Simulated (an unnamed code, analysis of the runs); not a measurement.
# linear Pd chain: one bond drawn out, part 3 of 4

Wanted: the passage from contact to tunnelling in a linear Pd chain.

unnamed code; DFT RPBE, plane waves, PAW; relaxation of a chain's period (the session's first sound run).

So far, conductance of the junction (G₀): step 4 (transmission between the leads, stretch of the bond -0.2 Å …) 2.41.

## 5. Transmission, stretch of the bond 0.3 Å, k-mesh 1×1×4

Level of this step: DFT RPBE, plane waves, PAW; transmission of a junction in a chain (unnamed code).

The bond is now opened by 0.3 Å, the other bonds kept.

The cell differs from the one that the last finished run ended in (c 29.660 → 30.160 Å).

Contents of input.yaml:

```yaml
crystal:
  lattice:
    - [7.5, 0.0, 0.0]
    - [0.0, 7.5, 0.0]
    - [0.0, 0.0, 30.159869797]
  atoms:
    - { symbol: Pd, position: [0.5, 0.5, 0.0], spin: 0.59 }
    - { symbol: Pd, position: [0.5, 0.5, 0.082504417], spin: 0.59 }
    - { symbol: Pd, position: [0.5, 0.5, 0.165008835], spin: 0.59 }
    - { symbol: Pd, position: [0.5, 0.5, 0.247513252], spin: 0.59 }
    - { symbol: Pd, position: [0.5, 0.5, 0.330017669], spin: 0.59 }
    - { symbol: Pd, position: [0.5, 0.5, 0.412522086], spin: 0.59 }
    - { symbol: Pd, position: [0.5, 0.5, 0.504973496], spin: 0.59 }
    - { symbol: Pd, position: [0.5, 0.5, 0.587477914], spin: 0.59 }
    - { symbol: Pd, position: [0.5, 0.5, 0.669982331], spin: 0.59 }
    - { symbol: Pd, position: [0.5, 0.5, 0.752486748], spin: 0.59 }
    - { symbol: Pd, position: [0.5, 0.5, 0.834991165], spin: 0.59 }
    - { symbol: Pd, position: [0.5, 0.5, 0.917495583], spin: 0.59 }
magnetization:
  spin_polarized: true
kpoints:
  mp_grid: { grid: [1, 1, 4] }
scf:
  occupations: { method: fermi_dirac, width: 0.05 }
hamiltonian:
  xc: rpbe
output:
  transmission:
    e_range: [-2, 2]
    de: 0.035
    kmesh: [1, 1]
    reduced_basis: true
    leads: [[11, 0]]
  dos: { projected: true, e_range: [-4, 3] }
  write_potential: true
  write_density: true
  volumetric_format: npy
```

Command:

```
dft run input.yaml --threads 4 --pin off --max-ram 8192MiB --backend cpu --events-out ev --progress --plain --runs-dir out
```

Numbers of over 12 decimals in the logs are rounded to 6 here.

What it wrote:

```text
[...]
Crystal: 12 atoms, lattice volume = 1696.493 Å³
Basis set: ecut = 420 eV, 33213 PW (Γ)
Bands: 134, of which v1, the nominal top of the filled ones, is band 108 counted from 1 (107 counted from 0)
Symmetry: 16 space group operations
[...]
k-points: 3 of 4
[...]
Starting moments: Σ|m| = 7.08 μB on 12 of 12 sites
[...]
SCF iter   1: F=—  HF=-83751.945079 eV  |F-HF|=—  |Δ(HF+E_count)|=         —  Δρ=3.17e-2 (↑3.17e-2 ↓2.33e-2)  dr2=6.42e1  dr2_m=9.00e-1  M=4.028 μB ∫|m|=4.127 μB  β_m=0.30  ethr=3.10e-3  ⟨swp⟩=6.5  Hψ=3307  notcnv=0  defer=3
[...]
SCF iter  19: F=-83741.408291 eV  HF=-83741.408291 eV  |F-HF|=7.61e-9  |Δ(HF+E_count)|=   1.75e-8  Δρ=8.31e-7 (↑5.54e-7 ↓8.31e-7)  dr2=1.55e-8  dr2_m=6.42e-9  M=8.393 μB ∫|m|=8.413 μB  ethr=3.36e-11  ⟨swp⟩=4.0  Hψ=1722  notcnv=0
SCF 1 converged in 19 iterations: F = -83741.408291 eV  dr2 = 1.55e-8
[...]
transmission: 78 of 468 steps passed
transmission: 117 of 468 steps passed
[...]
transmission: 468 of 468 steps passed
[...]
SCF converged after 19 iterations
Magnetization: 8.3928 μB (112.1964 up, 103.8036 down)
Absolute magnetization: 8.4130 μB (∫|ρ↑−ρ↓|, with the PAW one-centre terms)
[...]
Per-site moments (μB) at R_I (Å): [(0.586985, 1.026433), (0.584297, 1.026433), (0.590525, 1.026433), (0.618213, 1.026433), (0.621036, 1.026433), (0.537094, 1.026433), (0.537094, 1.026433), (0.621036, 1.026433), (0.618213, 1.026433), (0.590525, 1.026433), (0.584297, 1.026433), (0.586985, 1.026433)]
Free energy (F): -83741.408291 eV
[...]
Internal energy: -83741.219919 eV  (E = F + TS)
E sigma→0 (E₀):  -83741.314105 eV
Entropy (-TS):   -0.188372 eV (-15.698 meV/atom)
Fermi energy:    -2.542511 eV
[...]
--- Band table (eV; the first three rows and the last of 6) ---
  k-point 0 ↑: bands = [... 104 lower, -2.9568, -2.9568, -2.8890, -2.8436, -2.6934, -2.6934, -2.6703, -2.6450, ... 22 higher]
  k-point 1 ↑: bands = [... 104 lower, -2.9591, -2.8605, -2.8605, -2.7820, -2.7652, -2.7105, -2.7105, -2.6566, ... 22 higher]
  k-point 2 ↑: bands = [... 104 lower, -2.8970, -2.8577, -2.7953, -2.7953, -2.7440, -2.7440, -2.7289, -2.6760, ... 22 higher]
  k-point 2 ↓: bands = [... 104 lower, -2.6214, -2.5577, -2.2290, -2.2290, -2.1988, -2.1690, -2.1690, -2.1545, ... 22 higher]
--- Transmission ---
  basis      : 497 plane waves across, 39 finite elements along
  points     : 1, standing for a mesh of 1 x 1
[...]
filled         : 11.3 meV over the level at which it is neutral
    channels       : 1.000000e0 up, 4.000000e0 down
[...]
junction   : crystal 0 to crystal 0, -0.55 to 27.13 Å
    transmission   : 9.607631e-1 up, 3.454744e0 down
[...]
conductance    : 3.0489e14 S/m² at 300 K (3.0519e14 on every other energy)
[...]
resistance     : 3.8557e-4 Ω µm² beyond half of each lead's own
```

Elapsed: 2.1 min, on 4 threads of Arm Neoverse V2, shared host; peak memory 3.7 GiB.

This step gave:

```yaml
energy_at_zero_smearing: -83741.3141 eV
total_moment: 8.393 μB
absolute_moment: 8.413 μB
transmission_at_the_energy_nearest_the_fermi_level_spin_up: 0.9608
transmission_at_the_energy_nearest_the_fermi_level_spin_down: 3.455
step_of_the_lead_s_hamiltonian: 10.6 meV
conductance_of_the_lead_as_this_run_defines_it: 2.529 G₀
conductance_of_the_junction: 2.213 G₀
```

Transmission against energy, zero at the Fermi level:

| energy (eV) | spin up | spin down |
| --- | --- | --- |
| -2.000 | 1.87 | 1.39 |
| -1.790 | 2.04 | 1.74 |
| -1.615 | 2.18 | 1.92 |
| -1.405 | 2.29 | 2.07 |
| -1.370 | 2.70 | 2.09 |
| -1.195 | 2.72 | 2.20 |
| -0.985 | 3.46 | 2.37 |
| -0.845 | 4.63 | 2.86 |
| -0.810 | 4.14 | 2.98 |
| -0.600 | 3.33 | 3.53 |
| -0.495 | 3.54 | 4.45 |
| -0.390 | 3.64 | 2.56 |
| -0.215 | 3.03 | 3.18 |
| -0.005 | 0.961 | 3.45 |
| 0.100 | 0.969 | 3.50 |
| 0.205 | 0.975 | 3.43 |
| 0.415 | 0.982 | 2.34 |
| 0.590 | 0.987 | 0.977 |
| 0.800 | 0.990 | 0.986 |
| 1.010 | 0.993 | 0.991 |
| 1.185 | 0.995 | 0.993 |
| 1.395 | 0.996 | 0.995 |
| 1.605 | 0.997 | 0.996 |
| 1.815 | 0.998 | 0.997 |

Projected DOS an atom over height of the atomic layer and energy from the Fermi level. Layers: Pd Pd Pd Pd Pd Pd Pd Pd Pd Pd Pd Pd (hydrogen named only where alone); broadened by a Gaussian of 0.15 eV, since few k-points sample the long cell.

Ten even steps from '_' (0.00 states/eV) to '@' (6.74 states/eV), each cell a mean:
```
________________________
________________________
________________________
________________________
........................
......::....::..........
--::::--------::::------
++++==++****++==++++====
####****@@@@****########
%%%%%%%%@@@@%%%%%%%%%%%%
######********##########
====++==----==++========
::::::..::::..::::::::::
::....::::::::....::....
::::::--::::--::::::::::
----::--::::--::----::::
::::::::....::::::::::::
..::::::....::::::..::::
....____________....____
________________________
________________________
____..________..____....
```
Columns: height of the atomic layer (Å) from 2.49 to 30.2 (not evenly spaced); rows upwards: energy from the Fermi level (eV) from -3.98 to 1.47.

Site moment by atom:

| atom | site moment (μB) |
| --- | --- |
| Pd1 | 0.587 |
| Pd2 | 0.584 |
| Pd3 | 0.591 |
| Pd4 | 0.618 |
| Pd5 | 0.621 |
| Pd6 | 0.537 |
| Pd7 | 0.537 |
| Pd8 | 0.621 |
| Pd9 | 0.618 |
| Pd10 | 0.591 |
| Pd11 | 0.584 |
| Pd12 | 0.587 |

The conductance is 2.21 G₀, with 1 spin-up and 4 spin-down channels open in the lead. The conductance is 0.92 times that of the last run that gave one. The lead's Hamiltonian steps by 10.6 meV, which the program lets pass, though it counts in the error estimate.

## 6. Conductance and thermopower from T(E)

This step: Landauer integrals over the computed T(E), interpolated linearly between its energies (analysis of the runs above).

Conductance and thermopower are moments of T(E) over the thermal window; sliding the window along E stands for a gate that leaves T(E) rigid.

This step gave:

```yaml
conductance_at_300_k_interpolated_from_t_e: 2.214 G₀
thermopower_at_300_k: 0.2727 μV/K
lorenz_number_over_l0: 1.023
spin_polarisation_of_the_transmission: -56.50 %
```

T(E) held rigid; rough near sharp steps of T(E). Conductance at 300 K against shift of the leads' level:

| shift of the leads' level (eV) | conductance at 300 K (G₀) |
| --- | --- |
| -1.6 | 2.06 |
| -1.4 | 2.23 |
| -1.2 | 2.45 |
| -1.0 | 2.89 |
| -0.8 | 3.40 |
| -0.6 | 3.40 |
| -0.4 | 3.40 |
| -0.2 | 2.97 |
| 0.0 | 2.21 |
| 0.2 | 2.20 |
| 0.4 | 1.65 |
| 0.6 | 0.984 |
| 0.8 | 0.988 |
| 1.0 | 0.992 |
| 1.2 | 0.994 |
| 1.4 | 0.996 |
| 1.6 | 0.997 |

T(E) held rigid; rough near sharp steps of T(E). Table of thermopower at 300 K by shift of the leads' level:

```csv
shift of the leads' level (eV),thermopower at 300 K (μV/K)
-1.65,-2.88
-1.55,-2.40
-1.45,-3.51
-1.40,-4.28
-1.30,-2.30
-1.20,-6.08
-1.10,-6.02
-1.05,-6.15
-0.95,-7.63
-0.85,-4.36
-0.75,6.04
-0.65,-5.84
-0.60,-8.09
-0.50,-1.63
-0.40,9.28
-0.30,2.40
-0.20,12.0
-0.15,16.9
-0.05,4.74
0.05,-0.386
0.15,0.968
0.20,2.15
0.30,7.70
0.40,31.3
0.50,16.6
0.60,0.551
0.65,-0.0969
0.75,-0.197
0.85,-0.157
0.95,-0.123
1.05,-0.0956
1.10,-0.0846
1.20,-0.0676
1.30,-0.0557
1.40,-0.0473
1.45,-0.0441
1.55,-0.0388
1.65,-0.0345
```

The two levels move by half the bias each and T(E) is held rigid. Current from the zero-bias T(E) against bias:

```csv
bias (V),current from the zero-bias T(E) (μA)
0.000,0
0.100,17.2
0.200,34.7
0.300,53.0
0.400,72.5
0.500,92.9
0.600,114
0.700,134
0.800,154
0.900,173
1.000,192
1.100,210
1.200,228
1.300,244
1.400,260
1.500,276
1.600,293
1.700,310
1.800,327
1.900,343
2.000,358
```

By hand, Mott's formula: S = −(π²k²T/3e) d ln T/dE, and π²k²T/3e = 7.33 μV/K × eV at 300 K. The computed T is 4.33 at -0.075 eV and 4.46 at +0.065 eV (both spins added), so d ln T/dE ≈ 0.207 per eV and S ≈ -1.52 μV/K, against 0.273 from the integrals.

The thermopower is 0.273 μV/K. The Lorenz ratio is 1.02, where the Wiedemann-Franz law gives 1. Moving the level by up to 0.1 eV either way gives -0.39 to 14 μV/K.

## 7. Transmission between the leads, stretch of the bond 0.7 Å, k-mesh 1×1×4

This step: DFT RPBE, plane waves, PAW; transmission of a junction in a chain (unnamed code).

The bond is now opened by 0.7 Å, the other bonds kept.

The cell differs from the one that the last finished run ended in (c 30.160 → 30.560 Å).

input.yaml, the sections that differ from step 5:

```yaml
crystal:
  lattice:
    - [7.5, 0.0, 0.0]
    - [0.0, 7.5, 0.0]
    - [0.0, 0.0, 30.559869797]
  atoms:
    - { symbol: Pd, position: [0.5, 0.5, 0.0], spin: 0.59 }
    - { symbol: Pd, position: [0.5, 0.5, 0.081424512], spin: 0.59 }
    - { symbol: Pd, position: [0.5, 0.5, 0.162849024], spin: 0.59 }
    - { symbol: Pd, position: [0.5, 0.5, 0.244273536], spin: 0.59 }
    - { symbol: Pd, position: [0.5, 0.5, 0.325698048], spin: 0.59 }
    - { symbol: Pd, position: [0.5, 0.5, 0.40712256], spin: 0.59 }
    - { symbol: Pd, position: [0.5, 0.5, 0.511452928], spin: 0.59 }
    - { symbol: Pd, position: [0.5, 0.5, 0.59287744], spin: 0.59 }
    - { symbol: Pd, position: [0.5, 0.5, 0.674301952], spin: 0.59 }
    - { symbol: Pd, position: [0.5, 0.5, 0.755726464], spin: 0.59 }
    - { symbol: Pd, position: [0.5, 0.5, 0.837150976], spin: 0.59 }
    - { symbol: Pd, position: [0.5, 0.5, 0.918575488], spin: 0.59 }
# magnetization, kpoints, scf, hamiltonian, output: as in step 5
```

What it wrote:

```text
[...]
Crystal: 12 atoms, lattice volume = 1718.993 Å³
Basis set: ecut = 420 eV, 33703 PW (Γ)
Bands: 134, of which v1, the nominal top of the filled ones, is band 108 counted from 1 (107 counted from 0)
Symmetry: 16 space group operations
[...]
k-points: 3 of 4
[...]
Starting moments: Σ|m| = 7.08 μB on 12 of 12 sites
[...]
filled         : 10.8 meV over the level at which it is neutral
    channels       : 1.000000e0 up, 4.000000e0 down
[...]
junction   : crystal 0 to crystal 0, -0.55 to 27.53 Å
    transmission   : 7.900619e-1 up, 2.045776e0 down
[...]
conductance    : 1.9516e14 S/m² at 300 K (1.9580e14 on every other energy)
[...]
resistance     : 1.9813e-3 Ω µm² beyond half of each lead's own
[key lines of the parts left out:]
SCF converged after 20 iterations
Magnetization: 8.4445 μB (112.2222 up, 103.7778 down)
Free energy (F): -83741.132668 eV
Fermi energy:    -2.548226 eV
```

It took 2 min on 4 threads; peak memory 3.7 GiB; 7.4 min of CPU time.

Transmission against energy, zero at the Fermi level:

```
energy (eV)  spin up  spin down
      -2.00    0.525      0.390
      -1.90    0.574      0.445
      -1.79    0.624      0.509
      -1.69    0.677      0.569
      -1.58    0.730      0.621
      -1.48    0.778      0.668
      -1.37    0.824      0.716
      -1.23    0.902      0.783
      -1.12     1.01      0.832
      -1.02     1.16      0.880
      -0.92     1.29      0.921
      -0.81     1.82       1.03
      -0.78     2.70       1.06
      -0.70     1.80       1.15
      -0.60     2.29       1.17
      -0.49     2.45       1.39
      -0.46     2.48       2.75
      -0.39     2.38       1.22
      -0.28     1.81       1.56
      -0.18     1.09       1.72
      -0.07    0.750       1.92
      -0.01    0.790       2.05
       0.07    0.821       2.11
       0.17    0.855       2.06
       0.28    0.878       1.79
       0.38    0.893       1.34
       0.48    0.904      0.862
       0.59    0.912      0.879
       0.69    0.920      0.895
       0.80    0.927      0.910
       0.91    0.935      0.922
       1.01    0.941      0.931
       1.11    0.947      0.938
       1.22    0.953      0.943
       1.36    0.959      0.949
       1.47    0.963      0.953
       1.57    0.967      0.957
       1.68    0.970      0.961
       1.78    0.974      0.964
       1.89    0.977      0.968
       1.99    0.980      0.970
```

The conductance is 1.42 G₀, with 1 spin-up and 4 spin-down channels open in the lead. The conductance is 0.64 times that of the last run that gave one. The lead's Hamiltonian steps by 22.1 meV, which the program lets pass, though it counts in the error estimate.

## 8. Transmission between the leads, stretch of the bond 1.2 Å, k-mesh 1×1×4

The bond is now opened by 1.2 Å, the other bonds kept.

The cell differs from the one that the last finished run ended in (c 30.560 → 31.060 Å).

input.yaml, the sections that differ from step 7:

```yaml
crystal:
  lattice:
    - [7.5, 0.0, 0.0]
    - [0.0, 7.5, 0.0]
    - [0.0, 0.0, 31.059869797]
  atoms:
    - { symbol: Pd, position: [0.5, 0.5, 0.0], spin: 0.59 }
    - { symbol: Pd, position: [0.5, 0.5, 0.080113745], spin: 0.59 }
    - { symbol: Pd, position: [0.5, 0.5, 0.16022749], spin: 0.59 }
    - { symbol: Pd, position: [0.5, 0.5, 0.240341234], spin: 0.59 }
    - { symbol: Pd, position: [0.5, 0.5, 0.320454979], spin: 0.59 }
    - { symbol: Pd, position: [0.5, 0.5, 0.400568724], spin: 0.59 }
    - { symbol: Pd, position: [0.5, 0.5, 0.519317531], spin: 0.59 }
    - { symbol: Pd, position: [0.5, 0.5, 0.599431276], spin: 0.59 }
    - { symbol: Pd, position: [0.5, 0.5, 0.679545021], spin: 0.59 }
    - { symbol: Pd, position: [0.5, 0.5, 0.759658766], spin: 0.59 }
    - { symbol: Pd, position: [0.5, 0.5, 0.83977251], spin: 0.59 }
    - { symbol: Pd, position: [0.5, 0.5, 0.919886255], spin: 0.59 }
# magnetization, kpoints, scf, hamiltonian, output: as in step 7
```

What it wrote:

```text
[...]
Crystal: 12 atoms, lattice volume = 1747.118 Å³
Basis set: ecut = 420 eV, 34199 PW (Γ)
Bands: 134, of which v1, the nominal top of the filled ones, is band 108 counted from 1 (107 counted from 0)
Symmetry: 16 space group operations
[...]
k-points: 3 of 4
[...]
Starting moments: Σ|m| = 7.08 μB on 12 of 12 sites
[...]
filled         : 12.2 meV over the level at which it is neutral
    channels       : 1.000000e0 up, 4.000000e0 down
[...]
junction   : crystal 0 to crystal 0, -0.55 to 28.03 Å
    transmission   : 4.869558e-1 up, 8.459455e-1 down
[...]
conductance    : 9.2315e13 S/m² at 300 K (9.2789e13 on every other energy)
[...]
resistance     : 7.2955e-3 Ω µm² beyond half of each lead's own
[key lines of the parts left out:]
SCF converged after 21 iterations
Magnetization: 8.4410 μB (112.2205 up, 103.7795 down)
Free energy (F): -83740.918685 eV
Fermi energy:    -2.555212 eV
```

The job ended after 2.1 min (4 threads; peak memory 3.7 GiB).

The transmission by energy, zero at the Fermi level:

```csv
energy (eV),spin up,spin down
-2.00,0.106,0.0862
-1.90,0.117,0.0978
-1.79,0.130,0.112
-1.69,0.144,0.125
-1.58,0.159,0.138
-1.48,0.173,0.149
-1.37,0.186,0.162
-1.23,0.206,0.180
-1.12,0.229,0.195
-1.02,0.265,0.208
-0.92,0.316,0.219
-0.81,0.418,0.241
-0.70,0.580,0.268
-0.60,0.960,0.262
-0.49,1.06,0.285
-0.39,0.946,0.304
-0.28,0.654,0.485
-0.18,0.478,0.565
-0.07,0.444,0.717
-0.01,0.487,0.846
0.07,0.525,0.958
0.17,0.578,1.02
0.28,0.622,0.957
0.38,0.656,0.813
0.48,0.683,0.660
0.59,0.706,0.671
0.69,0.725,0.689
0.80,0.743,0.709
0.91,0.759,0.728
1.01,0.774,0.744
1.11,0.788,0.758
1.22,0.801,0.770
1.36,0.818,0.785
1.47,0.830,0.796
1.57,0.842,0.808
1.68,0.853,0.819
1.78,0.865,0.830
1.89,0.877,0.841
1.99,0.889,0.851
```

The conductance is 0.670 G₀, with 1 spin-up and 4 spin-down channels open in the lead. The conductance is 0.47 times that of the last run that gave one. The lead's Hamiltonian steps by 32.0 meV, which the program calls too much for a lead. The largest term of the program's error estimate is 9 %.

## 9. The open system, stretch of the bond 1.8 Å, k-mesh 1×1×4

The bond is now opened by 1.8 Å, the other bonds kept.

The cell differs from the one that the last finished run ended in (c 31.060 → 31.660 Å).

Contents of input.yaml:

```yaml
crystal:
  lattice:
    - [7.5, 0.0, 0.0]
    - [0.0, 7.5, 0.0]
    - [0.0, 0.0, 31.659869797]
  atoms:
    - { symbol: Pd, position: [0.5, 0.5, 0.0], spin: 0.59 }
    - { symbol: Pd, position: [0.5, 0.5, 0.078595474], spin: 0.59 }
    - { symbol: Pd, position: [0.5, 0.5, 0.157190949], spin: 0.59 }
    - { symbol: Pd, position: [0.5, 0.5, 0.235786423], spin: 0.59 }
    - { symbol: Pd, position: [0.5, 0.5, 0.314381897], spin: 0.59 }
    - { symbol: Pd, position: [0.5, 0.5, 0.392977372], spin: 0.59 }
    - { symbol: Pd, position: [0.5, 0.5, 0.528427154], spin: 0.59 }
    - { symbol: Pd, position: [0.5, 0.5, 0.607022628], spin: 0.59 }
    - { symbol: Pd, position: [0.5, 0.5, 0.685618103], spin: 0.59 }
    - { symbol: Pd, position: [0.5, 0.5, 0.764213577], spin: 0.59 }
    - { symbol: Pd, position: [0.5, 0.5, 0.842809051], spin: 0.59 }
    - { symbol: Pd, position: [0.5, 0.5, 0.921404526], spin: 0.59 }
magnetization:
  spin_polarized: true
kpoints:
  mp_grid: { grid: [1, 1, 4] }
scf:
  occupations: { method: fermi_dirac, width: 0.05 }
hamiltonian:
  xc: rpbe
output:
  transmission:
    e_range: [-2, 2]
    de: 0.035
    kmesh: [1, 1]
    reduced_basis: true
    leads: [[11, 0]]
  dos: { projected: true, e_range: [-4, 3] }
  write_potential: true
  write_density: true
  volumetric_format: npy
  elf: true
```

What it wrote:

```text
[...]
Crystal: 12 atoms, lattice volume = 1780.868 Å³
Basis set: ecut = 420 eV, 34785 PW (Γ)
Bands: 134, of which v1, the nominal top of the filled ones, is band 108 counted from 1 (107 counted from 0)
Symmetry: 16 space group operations
[...]
k-points: 3 of 4
[...]
Starting moments: Σ|m| = 7.08 μB on 12 of 12 sites
[...]
filled         : 13.0 meV over the level at which it is neutral
    channels       : 1.000000e0 up, 4.000000e0 down
[...]
junction   : crystal 0 to crystal 0, -0.55 to 28.63 Å
    transmission   : 2.033485e-1 up, 2.622804e-1 down
[...]
conductance    : 3.2923e13 S/m² at 300 K (3.3172e13 on every other energy)
[...]
resistance     : 2.6545e-2 Ω µm² beyond half of each lead's own
[key lines of the parts left out:]
SCF converged after 21 iterations
Magnetization: 8.4468 μB (112.2234 up, 103.7766 down)
Free energy (F): -83740.818145 eV
Fermi energy:    -2.568305 eV
```

Wall time 2.2 min (4 threads); peak memory 3.9 GiB.

The conductance is 0.239 G₀, with 1 spin-up and 4 spin-down channels open in the lead. The conductance is 0.36 times that of the last run that gave one. The lead's Hamiltonian steps by 38.1 meV, which the program calls too much for a lead. The largest term of the program's error estimate is 20 %.

(Part 3 of 4 ends here.)

[Logs are printed without paths, hosts, clocks, repeated set-up lines and the standing remarks that a program may print on its own settings, such as how far it seeks lower states.]

[Hosts, paths, dates, database ids (printed as entryN), source tags and the programs' standing remarks are cut or masked in the printed files.]
